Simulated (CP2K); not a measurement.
# Core excitations of water, part 2 of 2

Aim: the absorption lines of gas-phase water (O K edge), atom by atom, and how they depend on functional, basis and the core-level correction.

CP2K 2026.2; core excitations of water by linear-response TDDFT with core-valence separation.

So far. Step 5 (Another functional, O K edge): Against PBEh(45%) in aug-cc-pVTZ, the leading line moves by -8.50 eV, to 520.73 eV; the strength of O1's goes from 0.0148 to 0.0086. Step 6 (GW2X on another functional, O K edge): Against PBEh(45%) in aug-cc-pVTZ, the leading line moves by +5.60 eV, to 534.83 eV.

## 7. Another functional, O K edge

Level of this step: core excitations by linear-response TDDFT with core-valence separation, all-electron GAPW, PBEh(60%) (CP2K).

Changed: functional from PBEh(45%) to PBEh(60%).

Contents of run.inp:

```
&GLOBAL
  PROJECT mol
  RUN_TYPE ENERGY
  PRINT_LEVEL LOW
  PREFERRED_DIAG_LIBRARY SCALAPACK
&END GLOBAL
&FORCE_EVAL
  &DFT
    BASIS_SET_FILE_NAME EMSL_BASIS_SETS
    POTENTIAL_FILE_NAME POTENTIAL
    AUTO_BASIS RI_XAS MEDIUM
    CHARGE 0
    &MGRID
      CUTOFF 300
      REL_CUTOFF 50
      NGRIDS 5
    &END MGRID
    &QS
      METHOD GAPW
    &END QS
    &POISSON
      PERIODIC NONE
      PSOLVER WAVELET
    &END POISSON
    &SCF
      SCF_GUESS ATOMIC
      EPS_SCF 1.0E-07
      MAX_SCF 60
    &END SCF
    &XC
      &XC_FUNCTIONAL
        &HYB_GGA_XC_PBEH
          _BETA 0.60
        &END HYB_GGA_XC_PBEH
      &END XC_FUNCTIONAL
      &HF
        FRACTION 0.6
        &MEMORY
          MAX_MEMORY 3000
        &END MEMORY
      &END HF
    &END XC
    &XAS_TDP
      &DONOR_STATES
        DEFINE_EXCITED BY_INDEX
        ATOM_LIST 1
        STATE_TYPES 1s
        N_SEARCH 1
        LOCALIZE
      &END DONOR_STATES
      TAMM_DANCOFF T
      N_EXCITED 30
      GRID O 150 200
      &KERNEL
        RI_REGION 3
        &XC_FUNCTIONAL
          &HYB_GGA_XC_PBEH
            _BETA 0.60
          &END HYB_GGA_XC_PBEH
        &END XC_FUNCTIONAL
        &EXACT_EXCHANGE
          FRACTION 0.6
        &END EXACT_EXCHANGE
      &END KERNEL
    &END XAS_TDP
    &LOCALIZE
    &END LOCALIZE
  &END DFT
  &SUBSYS
    &CELL
      ABC 10 10 10
      PERIODIC NONE
    &END CELL
    &TOPOLOGY
      &CENTER_COORDINATES
      &END CENTER_COORDINATES
    &END TOPOLOGY
    &COORD
      O     0.004979    0.399088   -0.000000
      H    -0.767518   -0.189998    0.000000
      H     0.762539   -0.209089    0.000000
    &END COORD
    &KIND O
      BASIS_SET aug-cc-pVTZ
      POTENTIAL ALL
    &END KIND
    &KIND H
      BASIS_SET aug-cc-pVTZ
      POTENTIAL ALL
    &END KIND
  &END SUBSYS
&END FORCE_EVAL
```

Started as:

```sh
OMP_NUM_THREADS=2 cp2k.psmp -i run.inp -o run.out
```

Numbers of over 12 decimals in the logs are rounded to 6 here.

The log of the run:

```text
 [... SCF ...]
 Total energy:                                               -76.381797
 [...]
  # Start of calculations for donor state of type 1s for atom   1 of kind O
    The following localized MO(s) have been associated with the donor state(s)
    based on the overlap with the components of a minimal STO basis:
                                             Spin   MO index     overlap(sum)
                                                1          1          0.99979
    The next best overlap for spin 1 is 0.00000 for MO with index    1
    Mulliken population analysis retricted to the associated MO(s) yields:
                                                  Spin  MO index     charge
                                                     1         1      1.000
    Calculations done:
    First singlet XAS excitation energy (eV):                535.422956
  !===========================================================================!
  !     End of TDDFPT driven X-rays absorption spectroscopy calculations      !
  !===========================================================================!
 ENERGY| Total FORCE_EVAL ( QS ) energy [hartree]            -76.381797
```

The job ended after 14 s (2 threads of Arm Neoverse V2, shared host; peak memory 0.92 GiB; 24 s of CPU time).

Against PBEh(45%) in aug-cc-pVTZ, the leading line moves by +6.19 eV, to 535.42 eV; the strength of O1's goes from 0.0148 to 0.0208. The next line of O1 over the strength cut lies 1.30 eV higher, against 1.47.

## 8. Another basis, O K edge

Changed: basis from aug-cc-pVTZ to aug-pc-1.

Contents of run.inp:

```
&GLOBAL
  PROJECT mol
  RUN_TYPE ENERGY
  PRINT_LEVEL LOW
  PREFERRED_DIAG_LIBRARY SCALAPACK
&END GLOBAL
&FORCE_EVAL
  &DFT
    BASIS_SET_FILE_NAME EMSL_BASIS_SETS
    POTENTIAL_FILE_NAME POTENTIAL
    AUTO_BASIS RI_XAS MEDIUM
    CHARGE 0
    &MGRID
      CUTOFF 300
      REL_CUTOFF 50
      NGRIDS 5
    &END MGRID
    &QS
      METHOD GAPW
    &END QS
    &POISSON
      PERIODIC NONE
      PSOLVER WAVELET
    &END POISSON
    &SCF
      SCF_GUESS ATOMIC
      EPS_SCF 1.0E-07
      MAX_SCF 60
    &END SCF
    &XC
      &XC_FUNCTIONAL
        &HYB_GGA_XC_PBEH
          _BETA 0.45
        &END HYB_GGA_XC_PBEH
      &END XC_FUNCTIONAL
      &HF
        FRACTION 0.45
        &MEMORY
          MAX_MEMORY 3000
        &END MEMORY
      &END HF
    &END XC
    &XAS_TDP
      &DONOR_STATES
        DEFINE_EXCITED BY_INDEX
        ATOM_LIST 1
        STATE_TYPES 1s
        N_SEARCH 1
        LOCALIZE
      &END DONOR_STATES
      TAMM_DANCOFF T
      N_EXCITED 30
      GRID O 150 200
      &KERNEL
        RI_REGION 3
        &XC_FUNCTIONAL
          &HYB_GGA_XC_PBEH
            _BETA 0.45
          &END HYB_GGA_XC_PBEH
        &END XC_FUNCTIONAL
        &EXACT_EXCHANGE
          FRACTION 0.45
        &END EXACT_EXCHANGE
      &END KERNEL
    &END XAS_TDP
    &LOCALIZE
    &END LOCALIZE
  &END DFT
  &SUBSYS
    &CELL
      ABC 10 10 10
      PERIODIC NONE
    &END CELL
    &TOPOLOGY
      &CENTER_COORDINATES
      &END CENTER_COORDINATES
    &END TOPOLOGY
    &COORD
      O     0.004979    0.399088   -0.000000
      H    -0.767518   -0.189998    0.000000
      H     0.762539   -0.209089    0.000000
    &END COORD
    &KIND O
      BASIS_SET aug-pc-1
      POTENTIAL ALL
    &END KIND
    &KIND H
      BASIS_SET aug-pc-1
      POTENTIAL ALL
    &END KIND
  &END SUBSYS
&END FORCE_EVAL
```

The log of the run:

```text
 [... SCF ...]
 Total energy:                                               -76.335604
 [...]
  # Start of calculations for donor state of type 1s for atom   1 of kind O
    The following localized MO(s) have been associated with the donor state(s)
    based on the overlap with the components of a minimal STO basis:
                                             Spin   MO index     overlap(sum)
                                                1          1          0.99931
    The next best overlap for spin 1 is 0.00000 for MO with index    1
    Mulliken population analysis retricted to the associated MO(s) yields:
                                                  Spin  MO index     charge
                                                     1         1      1.000
    Calculations done:
    First singlet XAS excitation energy (eV):                529.038567
  !===========================================================================!
  !     End of TDDFPT driven X-rays absorption spectroscopy calculations      !
  !===========================================================================!
 ENERGY| Total FORCE_EVAL ( QS ) energy [hartree]            -76.335604
```

It took 11 s on 2 threads; peak memory 0.8 GiB; 19 s of CPU time.

Against PBEh(45%) in aug-cc-pVTZ, the leading line moves by -0.19 eV, to 529.04 eV.

```tsv
atom	energy (eV)	states	strength, one atom
O1 (bonded to 2 H)	529.04	1	0.0150
	530.51	1	0.0305
	532.27	1	0.0122
	532.52	1	0.0155
```

## 9. Another basis, O K edge

Changed: basis from aug-cc-pVTZ to aug-cc-pVDZ.

Contents of run.inp:

```
&GLOBAL
  PROJECT mol
  RUN_TYPE ENERGY
  PRINT_LEVEL LOW
  PREFERRED_DIAG_LIBRARY SCALAPACK
&END GLOBAL
&FORCE_EVAL
  &DFT
    BASIS_SET_FILE_NAME EMSL_BASIS_SETS
    POTENTIAL_FILE_NAME POTENTIAL
    AUTO_BASIS RI_XAS MEDIUM
    CHARGE 0
    &MGRID
      CUTOFF 300
      REL_CUTOFF 50
      NGRIDS 5
    &END MGRID
    &QS
      METHOD GAPW
    &END QS
    &POISSON
      PERIODIC NONE
      PSOLVER WAVELET
    &END POISSON
    &SCF
      SCF_GUESS ATOMIC
      EPS_SCF 1.0E-07
      MAX_SCF 60
    &END SCF
    &XC
      &XC_FUNCTIONAL
        &HYB_GGA_XC_PBEH
          _BETA 0.45
        &END HYB_GGA_XC_PBEH
      &END XC_FUNCTIONAL
      &HF
        FRACTION 0.45
        &MEMORY
          MAX_MEMORY 3000
        &END MEMORY
      &END HF
    &END XC
    &XAS_TDP
      &DONOR_STATES
        DEFINE_EXCITED BY_INDEX
        ATOM_LIST 1
        STATE_TYPES 1s
        N_SEARCH 1
        LOCALIZE
      &END DONOR_STATES
      TAMM_DANCOFF T
      N_EXCITED 30
      GRID O 150 200
      &KERNEL
        RI_REGION 3
        &XC_FUNCTIONAL
          &HYB_GGA_XC_PBEH
            _BETA 0.45
          &END HYB_GGA_XC_PBEH
        &END XC_FUNCTIONAL
        &EXACT_EXCHANGE
          FRACTION 0.45
        &END EXACT_EXCHANGE
      &END KERNEL
    &END XAS_TDP
    &LOCALIZE
    &END LOCALIZE
  &END DFT
  &SUBSYS
    &CELL
      ABC 10 10 10
      PERIODIC NONE
    &END CELL
    &TOPOLOGY
      &CENTER_COORDINATES
      &END CENTER_COORDINATES
    &END TOPOLOGY
    &COORD
      O     0.004979    0.399088   -0.000000
      H    -0.767518   -0.189998    0.000000
      H     0.762539   -0.209089    0.000000
    &END COORD
    &KIND O
      BASIS_SET aug-cc-pVDZ
      POTENTIAL ALL
    &END KIND
    &KIND H
      BASIS_SET aug-cc-pVDZ
      POTENTIAL ALL
    &END KIND
  &END SUBSYS
&END FORCE_EVAL
```

The log of the run:

```text
 [... SCF ...]
 Total energy:                                               -76.361019
 [...]
  # Start of calculations for donor state of type 1s for atom   1 of kind O
    The following localized MO(s) have been associated with the donor state(s)
    based on the overlap with the components of a minimal STO basis:
                                             Spin   MO index     overlap(sum)
                                                1          1          0.99822
    The next best overlap for spin 1 is 0.00000 for MO with index    1
    Mulliken population analysis retricted to the associated MO(s) yields:
                                                  Spin  MO index     charge
                                                     1         1      0.999
    Calculations done:
    First singlet XAS excitation energy (eV):                529.615421
  !===========================================================================!
  !     End of TDDFPT driven X-rays absorption spectroscopy calculations      !
  !===========================================================================!
 ENERGY| Total FORCE_EVAL ( QS ) energy [hartree]            -76.361019
```

Run time: 12 s. Hardware: 2 threads; peak memory 0.79 GiB.

Against PBEh(45%) in aug-cc-pVTZ, the leading line moves by +0.39 eV, to 529.62 eV.

```tsv
atom	energy (eV)	states	strength, one atom
O1 (bonded to 2 H)	529.62	1	0.0143
	531.09	1	0.0299
	533.21	1	0.0152
	533.50	1	0.0172
```

## 10. Full TDDFT, O K edge

Changed: the Tamm–Dancoff approximation dropped. The orbitals of the earlier run with this functional and basis are copied in, so most of the SCF is skipped.

Contents of run.inp:

```
&GLOBAL
  PROJECT mol
  RUN_TYPE ENERGY
  PRINT_LEVEL LOW
  PREFERRED_DIAG_LIBRARY SCALAPACK
&END GLOBAL
&FORCE_EVAL
  &DFT
    BASIS_SET_FILE_NAME EMSL_BASIS_SETS
    POTENTIAL_FILE_NAME POTENTIAL
    AUTO_BASIS RI_XAS MEDIUM
    CHARGE 0
    &MGRID
      CUTOFF 300
      REL_CUTOFF 50
      NGRIDS 5
    &END MGRID
    &QS
      METHOD GAPW
    &END QS
    &POISSON
      PERIODIC NONE
      PSOLVER WAVELET
    &END POISSON
    &SCF
      SCF_GUESS RESTART
      EPS_SCF 1.0E-07
      MAX_SCF 60
    &END SCF
    &XC
      &XC_FUNCTIONAL
        &HYB_GGA_XC_PBEH
          _BETA 0.45
        &END HYB_GGA_XC_PBEH
      &END XC_FUNCTIONAL
      &HF
        FRACTION 0.45
        &MEMORY
          MAX_MEMORY 3000
        &END MEMORY
      &END HF
    &END XC
    &XAS_TDP
      &DONOR_STATES
        DEFINE_EXCITED BY_INDEX
        ATOM_LIST 1
        STATE_TYPES 1s
        N_SEARCH 1
        LOCALIZE
      &END DONOR_STATES
      TAMM_DANCOFF F
      N_EXCITED 30
      GRID O 150 200
      &KERNEL
        RI_REGION 3
        &XC_FUNCTIONAL
          &HYB_GGA_XC_PBEH
            _BETA 0.45
          &END HYB_GGA_XC_PBEH
        &END XC_FUNCTIONAL
        &EXACT_EXCHANGE
          FRACTION 0.45
        &END EXACT_EXCHANGE
      &END KERNEL
    &END XAS_TDP
    &LOCALIZE
    &END LOCALIZE
  &END DFT
  &SUBSYS
    &CELL
      ABC 10 10 10
      PERIODIC NONE
    &END CELL
    &TOPOLOGY
      &CENTER_COORDINATES
      &END CENTER_COORDINATES
    &END TOPOLOGY
    &COORD
      O     0.004979    0.399088   -0.000000
      H    -0.767518   -0.189998    0.000000
      H     0.762539   -0.209089    0.000000
    &END COORD
    &KIND O
      BASIS_SET aug-cc-pVTZ
      POTENTIAL ALL
    &END KIND
    &KIND H
      BASIS_SET aug-cc-pVTZ
      POTENTIAL ALL
    &END KIND
  &END SUBSYS
&END FORCE_EVAL
```

The log of the run:

```text
 [... SCF ...]
 Total energy:                                               -76.380473
 [...]
  # Start of calculations for donor state of type 1s for atom   1 of kind O
    The following localized MO(s) have been associated with the donor state(s)
    based on the overlap with the components of a minimal STO basis:
                                             Spin   MO index     overlap(sum)
                                                1          1          1.00011
    The next best overlap for spin 1 is 0.00000 for MO with index    1
    Mulliken population analysis retricted to the associated MO(s) yields:
                                                  Spin  MO index     charge
                                                     1         1      1.001
    Calculations done:
    First singlet XAS excitation energy (eV):                529.225853
  !===========================================================================!
  !     End of TDDFPT driven X-rays absorption spectroscopy calculations      !
  !===========================================================================!
 ENERGY| Total FORCE_EVAL ( QS ) energy [hartree]            -76.380473
```

Elapsed: 6.4 s, on 2 threads; peak memory 0.91 GiB; 10 s of CPU time.

Against PBEh(45%) in aug-cc-pVTZ, the leading lines stay where they were.

## 11. The O K edge level by level

```tsv
level	exact exchange (%)	O1 (eV)
PBE0	25	520.73
PBEh(45%)	45	529.23
PBEh(60%)	60	535.42
PBE0 + GW2X	25	534.83
PBEh(45%) + GW2X	45	533.59
```

Leading lines.

## 12. What came out

```
O 1s ionisation energy, PBEh(45%) + GW2X  : O1 537.18 eV
O K edge, leading lines, PBEh(45%) + GW2X : O1 533.59 eV
```

**Reading.** With GW2X the ionisation energy of O1 follows the functional less (537.00 and 537.18 eV) than the term value does (2.17 and 3.59 eV). At the O K edge the leading line of O1 moves from 520.7 eV (PBE0) to 535.4 eV (PBEh(60%)); with GW2X it lies at 534.8 eV (PBE0) and 533.6 eV (PBEh(45%)). Lines are vertical, at one geometry, with no vibrational structure. GW2X ionisation energies and lines can be off by 1 to 2 eV either way, and a good line position may hide errors that cancel. These values hold no scalar relativity, about 0.4 eV for O 1s. Rydberg lines, and the discretised continuum above threshold, depend on the basis and the box.

[Banner, clock and machine lines of the logs are left out without a mark of their own.]

[Logs are printed without paths, hosts, clocks, repeated set-up lines and the standing remarks that a program may print on its own settings, such as how far it seeks lower states.]

[Hosts, paths, dates, database ids (printed as entryN), source tags and the programs' standing remarks are cut or masked in the printed files.]
